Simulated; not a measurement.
# Simulated STM of Ir(100)-(2x1) missing row

Aim: Tersoff-Hamann images and vacuum spectra of Ir(100)-(2x1) missing row.

Method: plane-wave DFT, LDA, built-in PAW, in the first sound run; inputs show where later runs differ.

## 1. The structure

The cell holds 7 atoms: 7 Ir. Its edges and angles: a = 5.431 Å, b = 2.715 Å, c = 22.760 Å, α = 90.0°, β = 90.0°, γ = 90.0°. Vacuum lies along c.

## 2. Relaxing the slab

The structure is relaxed first, because levels and dipoles at a surface follow the positions of the outer atoms.

input.yaml reads:

```yaml
crystal:
  lattice:
    - [5.4305800795, 0.0, 0.0]
    - [0.0, 2.7152900398, 0.0]
    - [0.0, 0.0, 22.76]
  atoms:
    - { symbol: Ir, position: [0.25, 0.5, 0.3734622144] }
    - { symbol: Ir, position: [0.75, 0.5, 0.3734622144] }
    - { symbol: Ir, position: [0.0, 0.0, 0.4578207381] }
    - { symbol: Ir, position: [0.5, 0.0, 0.4578207381] }
    - { symbol: Ir, position: [0.25, 0.5, 0.5421792619] }
    - { symbol: Ir, position: [0.75, 0.5, 0.5421792619] }
    - { symbol: Ir, position: [0.0, 0.0, 0.6265377856] }
kpoints:
  mp_grid: { grid: [5, 10, 1] }
hamiltonian:
  xc: lda
scf:
  occupations: { method: fermi_dirac, width: 0.1 }
  convergence: { dr2_threshold: 1.0e-08 }
efield:
  axis: 3
  dipole_correction: true
  ramp_position: 0.97
  ramp_width: 0.06
relax:
  f_tol: 0.015
  max_steps: 90
  constraints: [{ sites: [0, 1, 2, 3] }]
output:
  write_potential: true
  write_density: true
  volumetric_format: npy
```

Launch:

```
$ dft run input.yaml --threads 2 --pin off --max-ram 3072MiB --backend cpu --events-out ev --progress --plain --runs-dir out
```

Numbers of over 12 decimals in the logs are rounded to 6 here.

Log:

```text
Engine: dft, aarch64-unknown-linux-gnu
Pseudopotentials: kind: paw
Pseudopotential: Ir, paw, valence charge 17, recommended cutoff 420 eV (normal), Ir.paw
Functional definition: SPW92
  exchange = slater_x
  correlation = pw_c
Crystal: 7 atoms, lattice volume = 335.610 Å³
Basis set: ecut = 420 eV, 6587 PW (Γ)
Bands: 72, of which v1, the nominal top of the filled ones, is band 60 counted from 1 (59 counted from 0)
Symmetry: 4 space group operations
Space group: Pmm2 (ITA 25), of the structure as read, at distance tolerance 6.9e-5 Å
k-points: 18 of 50
Non-local potential: Ir, projectors of the file, l = 0: 3, l = 1: 2, l = 2: 2, l = 3: 1
PAW form: soft (Blöchl's): semilocal exchange-correlation on the pseudo side does not see the compensation charge
PAW frozen core: Ir, regenerated for the run's functional, and the local potential with it (the file was generated under x = pbe(κ = 0.804, μ = 0.219515), c = pbe(β = 0.066725))
PAW one-centre angular grid: Ir, 590 points (default); XC on 64 Gauss nodes
Initial density: superposition of atomic densities (neutral atoms: chi_scale 0, normalization atom), corrected by the library's trained network
Initial wavefunctions: pseudopotential atomic-orbital guess
Functional: x = slater, c = lda
SCF iter   1: F=—  HF=-81636.462082 eV  |F-HF|=—  |Δ(HF+E_count)|=         —  Δρ=8.25e-3  dr2=1.54e0  ethr=1.77e-3  p=0.055 e·Å  D=2.96e-2 V/Å  ΔV_dip=-0.67 eV  dr2_dipole=4.14e-1  V_vac-E_F(+/−)=4.94/5.62 eV  ⟨swp⟩=9.0  Hψ=5947  notcnv=0  defer=4
efield: sawtooth ramp at fractional position 0.9700 (set: `efield.ramp_position`, or a place that a band, a saddle search or an elastic batch's reference lends), width 0.0600; the density the first Hamiltonian is built on has a dipole p = 0.055 e·Å; the dipole correction subtracts the counter field D = 2.96e-2 V/Å, which shifts the + side's vacuum level by -0.67 eV against the − side's; the planar-averaged density in the ramp window peaks in size at 4.0e-6 e/Å³
preconditioner: auto → LDOS  [metal: Δε(μ)=0.035 eV  Ē_g=5.726 eV  σ=0.100 eV  W_gap=0.09  n_scr=46 (ndim 8)  ℏωp=16.1 eV  f_vac=0.615  D(μ)=10.17/eV (n_scr^D=58)  β→1.0]
SCF iter   2: F=—  HF=-81636.425622 eV  |F-HF|=—  |Δ(HF+E_count)|=   3.65e-2  Δρ=3.45e-3  dr2=5.88e-2  ethr=1.29e-3  p=0.039 e·Å  D=2.13e-2 V/Å  ΔV_dip=-0.48 eV  dr2_dipole=1.91e-4  V_vac-E_F(+/−)=5.28/5.76 eV  ⟨swp⟩=1.9  Hψ=1544  notcnv=0  defer=12
SCF iter   3: F=—  HF=-81636.423975 eV  |F-HF|=—  |Δ(HF+E_count)|=   1.65e-3  Δρ=2.20e-3  dr2=3.66e-2  ethr=4.94e-5  p=0.043 e·Å  D=2.32e-2 V/Å  ΔV_dip=-0.53 eV  dr2_dipole=1.95e-3  V_vac-E_F(+/−)=5.25/5.78 eV  ⟨swp⟩=3.4  Hψ=2756  notcnv=0  defer=14
SCF iter   4: F=—  HF=-81636.417199 eV  |F-HF|=—  |Δ(HF+E_count)|=   6.78e-3  Δρ=4.99e-4  dr2=2.09e-3  ethr=3.07e-5  p=0.041 e·Å  D=2.21e-2 V/Å  ΔV_dip=-0.50 eV  dr2_dipole=5.77e-5  V_vac-E_F(+/−)=5.31/5.81 eV  ⟨swp⟩=2.1  Hψ=1903  notcnv=0  defer=14
SCF iter   5: F=—  HF=-81636.416972 eV  |F-HF|=—  |Δ(HF+E_count)|=   2.27e-4  Δρ=1.74e-4  dr2=2.53e-4  ethr=1.76e-6  p=0.041 e·Å  D=2.22e-2 V/Å  ΔV_dip=-0.51 eV  dr2_dipole=9.21e-8  V_vac-E_F(+/−)=5.32/5.83 eV  ⟨swp⟩=2.7  Hψ=2193  notcnv=0  defer=14
SCF iter   6: F=—  HF=-81636.416954 eV  |F-HF|=—  |Δ(HF+E_count)|=   1.75e-5  Δρ=6.25e-5  dr2=3.14e-5  ethr=2.12e-7  p=0.041 e·Å  D=2.22e-2 V/Å  ΔV_dip=-0.51 eV  dr2_dipole=1.22e-6  V_vac-E_F(+/−)=5.33/5.84 eV  ⟨swp⟩=2.6  Hψ=1959  notcnv=0  defer=14
SCF iter   7: F=—  HF=-81636.416974 eV  |F-HF|=—  |Δ(HF+E_count)|=   1.99e-5  Δρ=2.28e-5  dr2=3.06e-6  ethr=2.64e-8  p=0.041 e·Å  D=2.22e-2 V/Å  ΔV_dip=-0.51 eV  dr2_dipole=1.67e-7  V_vac-E_F(+/−)=5.34/5.84 eV  ⟨swp⟩=2.1  Hψ=1585  notcnv=0  defer=14
SCF iter   8: F=—  HF=-81636.416648 eV  |F-HF|=—  |Δ(HF+E_count)|=   3.27e-4  Δρ=7.13e-6  dr2=2.51e-7  ethr=2.57e-9  p=0.041 e·Å  D=2.22e-2 V/Å  ΔV_dip=-0.51 eV  dr2_dipole=1.79e-9  V_vac-E_F(+/−)=5.34/5.84 eV  ⟨swp⟩=2.2  Hψ=1917  notcnv=0  defer=12
SCF iter   9: F=—  HF=-81636.416648 eV  |F-HF|=—  |Δ(HF+E_count)|=   3.25e-7  Δρ=2.20e-6  dr2=2.97e-8  ethr=2.11e-10  p=0.041 e·Å  D=2.22e-2 V/Å  ΔV_dip=-0.51 eV  dr2_dipole=2.98e-10  V_vac-E_F(+/−)=5.34/5.84 eV  ⟨swp⟩=2.6  Hψ=2148  notcnv=0  defer=12
SCF iter  10: F=-81636.416648 eV  HF=-81636.416648 eV  |F-HF|=3.10e-9  |Δ(HF+E_count)|=   4.49e-8  Δρ=8.05e-7  dr2=3.30e-9  ethr=8.40e-12  p=0.041 e·Å  D=2.22e-2 V/Å  ΔV_dip=-0.51 eV  dr2_dipole=9.60e-12  V_vac-E_F(+/−)=5.34/5.84 eV  ⟨swp⟩=10.7  Hψ=9367  notcnv=0
SCF 1 converged in 10 iterations: F = -81636.416648 eV  dr2 = 3.30e-9
  greatest PAW one-centre occupation: 1.000 electrons in one spin orbital (limit 2), on the Ir atom at site 3 (counted from 0), in its partial waves of l = 0
relax step   1: F+E_penalty+E_count = -81636.41664798 eV  Δ(F+E_penalty+E_count) = +0.000e0 eV  max|allowed force component| = 2.799e0 eV/Å  Δτ_max = 0.0000 Å  (10 SCF iters, accepted)
Initial density: handed on by an earlier stage of this run
Initial wavefunctions: those handed on with the density
SCF iter   1: F=—  HF=-81636.890642 eV  |F-HF|=—  |Δ(HF+E_count)|=         —  Δρ=1.30e-2  dr2=3.72e0  ethr=3.10e-3  p=0.041 e·Å  D=2.22e-2 V/Å  ΔV_dip=-0.51 eV  dr2_dipole=1.19e0  V_vac-E_F(+/−)=5.28/5.79 eV  ⟨swp⟩=4.6  Hψ=3033  notcnv=0  defer=8
efield: sawtooth ramp at fractional position 0.9700 (set: `efield.ramp_position`, or a place that a band, a saddle search or an elastic batch's reference lends), width 0.0600; the density the first Hamiltonian is built on has a dipole p = 0.041 e·Å; the dipole correction subtracts the counter field D = 2.22e-2 V/Å, which shifts the + side's vacuum level by -0.51 eV against the − side's; the planar-averaged density in the ramp window peaks in size at 2.0e-6 e/Å³
preconditioner: auto → LDOS  [metal: Δε(μ)=0.033 eV  Ē_g=5.932 eV  σ=0.100 eV  W_gap=0.08  n_scr=46 (ndim 8)  ℏωp=16.1 eV  f_vac=0.621  D(μ)=10.70/eV (n_scr^D=66)  β→1.0]
SCF iter   2: F=—  HF=-81636.845207 eV  |F-HF|=—  |Δ(HF+E_count)|=   4.54e-2  Δρ=5.70e-3  dr2=1.75e-1  ethr=3.10e-3  p=0.062 e·Å  D=3.37e-2 V/Å  ΔV_dip=-0.77 eV  dr2_dipole=6.28e-3  V_vac-E_F(+/−)=5.14/5.90 eV  ⟨swp⟩=2.0  Hψ=1693  notcnv=0  defer=14
SCF iter   3: F=—  HF=-81636.801158 eV  |F-HF|=—  |Δ(HF+E_count)|=   4.40e-2  Δρ=2.43e-3  dr2=5.02e-2  ethr=1.47e-4  p=0.049 e·Å  D=2.64e-2 V/Å  ΔV_dip=-0.60 eV  dr2_dipole=2.05e-3  V_vac-E_F(+/−)=5.27/5.87 eV  ⟨swp⟩=3.0  Hψ=2699  notcnv=0  defer=17
[...]
SCF iter   8: F=—  HF=-81636.870862 eV  |F-HF|=—  |Δ(HF+E_count)|=   3.11e-4  Δρ=8.08e-6  dr2=3.91e-7  ethr=3.26e-9  p=0.035 e·Å  D=1.87e-2 V/Å  ΔV_dip=-0.43 eV  dr2_dipole=1.32e-8  V_vac-E_F(+/−)=5.41/5.84 eV  ⟨swp⟩=2.4  Hψ=2102  notcnv=0  defer=17
SCF iter   9: F=—  HF=-81636.870863 eV  |F-HF|=—  |Δ(HF+E_count)|=   5.73e-7  Δρ=2.99e-6  dr2=1.01e-7  ethr=3.29e-10  p=0.035 e·Å  D=1.87e-2 V/Å  ΔV_dip=-0.43 eV  dr2_dipole=3.18e-9  V_vac-E_F(+/−)=5.41/5.84 eV  ⟨swp⟩=2.6  Hψ=2104  notcnv=0  defer=17
SCF iter  10: F=-81636.870863 eV  HF=-81636.870863 eV  |F-HF|=3.81e-9  |Δ(HF+E_count)|=   1.10e-7  Δρ=1.15e-6  dr2=9.30e-9  ethr=8.40e-12  p=0.035 e·Å  D=1.87e-2 V/Å  ΔV_dip=-0.42 eV  dr2_dipole=3.39e-13  V_vac-E_F(+/−)=5.41/5.84 eV  ⟨swp⟩=9.1  Hψ=10151  notcnv=0
SCF 3 converged in 10 iterations: F = -81636.870863 eV  dr2 = 9.30e-9
relax step   3: F+E_penalty+E_count = -81636.87086302 eV  Δ(F+E_penalty+E_count) = -7.956e-2 eV  max|allowed force component| = 3.249e-1 eV/Å  Δτ_max = 0.1449 Å  (10 SCF iters, accepted)
[...]
relax step   4: F+E_penalty+E_count = -81636.88573736 eV  Δ(F+E_penalty+E_count) = -1.487e-2 eV  max|allowed force component| = 2.031e-1 eV/Å  Δτ_max = 0.0268 Å  (9 SCF iters, accepted)
[...]
relax step   5: F+E_penalty+E_count = -81636.89139637 eV  Δ(F+E_penalty+E_count) = -5.659e-3 eV  max|allowed force component| = 3.452e-2 eV/Å  Δτ_max = 0.0250 Å  (9 SCF iters, accepted)
SCF iter   1: F=—  HF=-81636.891769 eV  |F-HF|=—  |Δ(HF+E_count)|=         —  Δρ=1.23e-4  dr2=2.03e-4  ethr=6.76e-7  p=0.034 e·Å  D=1.83e-2 V/Å  ΔV_dip=-0.42 eV  dr2_dipole=5.56e-5  V_vac-E_F(+/−)=5.44/5.85 eV  ⟨swp⟩=2.3  Hψ=2237  notcnv=0  defer=18
efield: sawtooth ramp at fractional position 0.9700 (set: `efield.ramp_position`, or a place that a band, a saddle search or an elastic batch's reference lends), width 0.0600; the density the first Hamiltonian is built on has a dipole p = 0.034 e·Å; the dipole correction subtracts the counter field D = 1.83e-2 V/Å, which shifts the + side's vacuum level by -0.42 eV against the − side's; the planar-averaged density in the ramp window peaks in size at 1.3e-6 e/Å³
preconditioner: auto → LDOS  [metal: Δε(μ)=0.033 eV  Ē_g=6.017 eV  σ=0.100 eV  W_gap=0.08  n_scr=46 (ndim 8)  ℏωp=16.1 eV  f_vac=0.624  D(μ)=10.47/eV (n_scr^D=58)  β→1.0]
SCF iter   2: F=—  HF=-81636.891753 eV  |F-HF|=—  |Δ(HF+E_count)|=   1.65e-5  Δρ=7.40e-5  dr2=4.40e-5  ethr=1.71e-7  p=0.034 e·Å  D=1.83e-2 V/Å  ΔV_dip=-0.42 eV  dr2_dipole=3.76e-7  V_vac-E_F(+/−)=5.44/5.85 eV  ⟨swp⟩=2.0  Hψ=2059  notcnv=0  defer=18
SCF iter   3: F=—  HF=-81636.891762 eV  |F-HF|=—  |Δ(HF+E_count)|=   9.08e-6  Δρ=4.23e-5  dr2=1.76e-5  ethr=3.69e-8  p=0.034 e·Å  D=1.83e-2 V/Å  ΔV_dip=-0.42 eV  dr2_dipole=8.22e-7  V_vac-E_F(+/−)=5.44/5.85 eV  ⟨swp⟩=3.3  Hψ=2725  notcnv=0  defer=18
SCF iter   4: F=—  HF=-81636.891753 eV  |F-HF|=—  |Δ(HF+E_count)|=   8.92e-6  Δρ=1.93e-5  dr2=3.20e-6  ethr=1.48e-8  p=0.034 e·Å  D=1.83e-2 V/Å  ΔV_dip=-0.42 eV  dr2_dipole=1.81e-7  V_vac-E_F(+/−)=5.44/5.85 eV  ⟨swp⟩=2.0  Hψ=1750  notcnv=0  defer=18
SCF iter   5: F=—  HF=-81636.891449 eV  |F-HF|=—  |Δ(HF+E_count)|=   3.04e-4  Δρ=3.99e-6  dr2=1.51e-7  ethr=2.69e-9  p=0.034 e·Å  D=1.83e-2 V/Å  ΔV_dip=-0.42 eV  dr2_dipole=7.92e-9  V_vac-E_F(+/−)=5.44/5.85 eV  ⟨swp⟩=2.1  Hψ=1904  notcnv=0  defer=18
SCF iter   6: F=—  HF=-81636.891449 eV  |F-HF|=—  |Δ(HF+E_count)|=   8.00e-8  Δρ=1.45e-6  dr2=1.80e-8  ethr=1.27e-10  p=0.034 e·Å  D=1.83e-2 V/Å  ΔV_dip=-0.42 eV  dr2_dipole=5.70e-10  V_vac-E_F(+/−)=5.44/5.85 eV  ⟨swp⟩=2.1  Hψ=1907  notcnv=0  defer=18
SCF iter   7: F=-81636.891449 eV  HF=-81636.891449 eV  |F-HF|=3.20e-10  |Δ(HF+E_count)|=   1.56e-8  Δρ=2.91e-7  dr2=6.64e-10  ethr=8.40e-12  p=0.034 e·Å  D=1.83e-2 V/Å  ΔV_dip=-0.42 eV  dr2_dipole=2.66e-12  V_vac-E_F(+/−)=5.44/5.85 eV  ⟨swp⟩=10.0  Hψ=9183  notcnv=0
SCF 6 converged in 7 iterations: F = -81636.891449 eV  dr2 = 6.64e-10
relax step   6: F+E_penalty+E_count = -81636.89144914 eV  Δ(F+E_penalty+E_count) = -5.278e-5 eV  max|allowed force component| = 1.193e-3 eV/Å  Δτ_max = 0.0019 Å  (7 SCF iters, accepted)
NSCF: frozen V_eff on 18 k-points
the band table was solved once a step of the walk had ended and its energy, with any forces and stress, was formed, with the checks that follow a solve (6361 applications of the Hamiltonian). They found nothing against the state; the energy, forces and stress were not computed again (output.eigenvalues in the input reference)
WARN: The output density's exchange-correlation potential varies sharply where the density is thin. Do not read a vacuum level from v_tot or v_xc, or from such a field of the output density. On a cell that repeats whose density bears no net charge and no dipole along the vacuum's axis use v_es (v_loc + v_h of the components); under efield.dipole_correction with no amplitude use v_es + v_field, which holds any externa [...]
SCF converged after 7 iterations
Free energy (F): -81636.891449 eV
Harris-Foulkes:  -81636.891449 eV  (|F-HF|=3.20e-10)
Internal energy: -81636.550135 eV  (E = F + TS)
E sigma→0 (E₀):  -81636.720792 eV
Entropy (-TS):   -0.341315 eV (-48.759 meV/atom)
Fermi energy:    3.491786 eV
Dipole field:    D = 0.018296 V/Å  (p = 0.033934 e·Å, saw-weighted, corrected)
Work function:   Φ+ = 5.4378 eV   Φ− = 5.8543 eV
Levels:          The Fermi level and band energies are counted from a zero that moves with the ramp; work functions are not
--- Per-component energies (eV) ---
  E_band       = -3172.546354
  E_kinetic    = 4353.163302
  E_local      = -173146.732430  (includes V_loc(G=0)·N_el)
  E_nonlocal   = 563.706331
  E_hartree    = 84405.971529
  E_xc         = -1855.251586
  E_vxc        = -2086.533210  (∫ρ·V_xc dr)
  E_paw        = -62673.768936  (= ΣΔE_a)
  E_vpaw       = -1669.108131  (= ΣTr[D̂ρ^β])
  E_aug_tail   = 0.000323  (compensation charges beyond the density's cutoff)
  E_efield     = 0.000310  (sawtooth field / dipole correction)
  E_vefield    = 1.016661  (∫n·V_field dr)
  E_ewald      = 66713.479806
  E_core_change = 2.881215  (= ΣΔE_core)
  E_smearing   = -0.341315  (= −TS)
  E_closure    = 0.000000  (closes the sum)
  Σ components = -81636.891449   (vs F -81636.891449, Δ=0.00e0)
--- Forces (eV/Å), atoms counted from 1 ---
  atom   1  Ir    -0.04296378     0.00000000     1.32476108
  atom   2  Ir     0.04296378    -0.00000000     1.32476108
  atom   3  Ir    -0.00000000     0.00000000    -1.49523531
  atom   4  Ir    -0.00000000    -0.00000000    -1.15521207
  atom   5  Ir    -0.00054972     0.00000000     0.00098389
  atom   6  Ir     0.00054972    -0.00000000     0.00098389
  atom   7  Ir    -0.00000000     0.00000000    -0.00119297
  max |Σ_I F_I| component: 1.50e-4 eV/Å
--- Band table (eV; the first three rows and the last of 18) ---
  k-point 0: bands = [... 56 lower, 2.8846, 3.2675, 3.2737, 3.4440, 4.0162, 4.0731, 4.1721, 4.3322, ... 8 higher]
  k-point 1: bands = [... 56 lower, 2.7257, 3.0649, 3.2336, 3.3884, 3.6545, 3.7205, 3.9190, 4.1920, ... 8 higher]
  k-point 2: bands = [... 56 lower, 2.5582, 3.0792, 3.1135, 3.3343, 3.5591, 3.9622, 4.0686, 4.2895, ... 8 higher]
  k-point 17: bands = [... 56 lower, 3.2978, 3.6211, 3.7983, 4.3527, 4.4252, 4.5378, 4.7793, 6.7065, ... 8 higher]
--- Relaxed structure (6 steps of the walk, 6 accepted, 0 SCFs on fresh bases) ---
  F+E_penalty+E_count = -81636.89144914 eV   max|allowed force component| = 1.193e-3 eV/Å
  atoms:
    - { symbol: Ir, position: [0.25, 0.500000, 0.373462] }
    - { symbol: Ir, position: [0.75, 0.500000, 0.373462] }
    - { symbol: Ir, position: [0.0, 0.0, 0.457821] }
    - { symbol: Ir, position: [0.5, 0.0, 0.457821] }
    - { symbol: Ir, position: [0.263189, 0.500000, 0.541091] }
    - { symbol: Ir, position: [0.736811, 0.500000, 0.541091] }
    - { symbol: Ir, position: [-1.0337084594747195e-17, 0, 0.611727] }
```

Run time: 3.5 min. Hardware: 2 threads of Arm Neoverse N1, shared host; peak memory 0.68 GiB.

Relaxation path:

| step | energy less that of the first step (eV) | largest force component (eV/Å) |
| --- | --- | --- |
| 1 | 0.0000 | 2.7987 |
| 2 | -0.3747 | 0.8137 |
| 3 | -0.4542 | 0.3249 |
| 4 | -0.4691 | 0.2031 |
| 5 | -0.4747 | 0.0345 |
| 6 | -0.4748 | 0.0012 |

The run keeps the 4 symmetry operations that it works with, so distortions that break them were not tested.

The atoms that moved most (Å):

| atom | dx | dy | dz | length |
| --- | --- | --- | --- | --- |
| Ir7 | 0.000 | 0.000 | -0.337 | 0.337 |
| Ir6 | -0.072 | 0.000 | -0.025 | 0.076 |
| Ir5 | 0.072 | 0.000 | -0.025 | 0.076 |

Numbers from this step:

| Quantity | Value |
| --- | --- |
| energy at zero smearing | -81636.7208 eV |
| work function, upper face | 5.438 eV |
| work function, lower face | 5.854 eV |
| dipole along the normal | 0.03393 e·Å |
| step between the vacuum levels | -0.4164 eV |

The relaxation took 6 steps and lowered the energy by 0.47 eV; the largest force on the free atoms ends at 0.0012 eV/Å.

The work function of the upper face is 5.44 eV.

[end of part 1 of 3]

[Logs are printed without paths, hosts, clocks, repeated set-up lines and the standing remarks that a program may print on its own settings, such as how far it seeks lower states.]

[Hosts, paths, dates, database ids (printed as entryN), source tags and the programs' standing remarks are cut or masked in the printed files.]
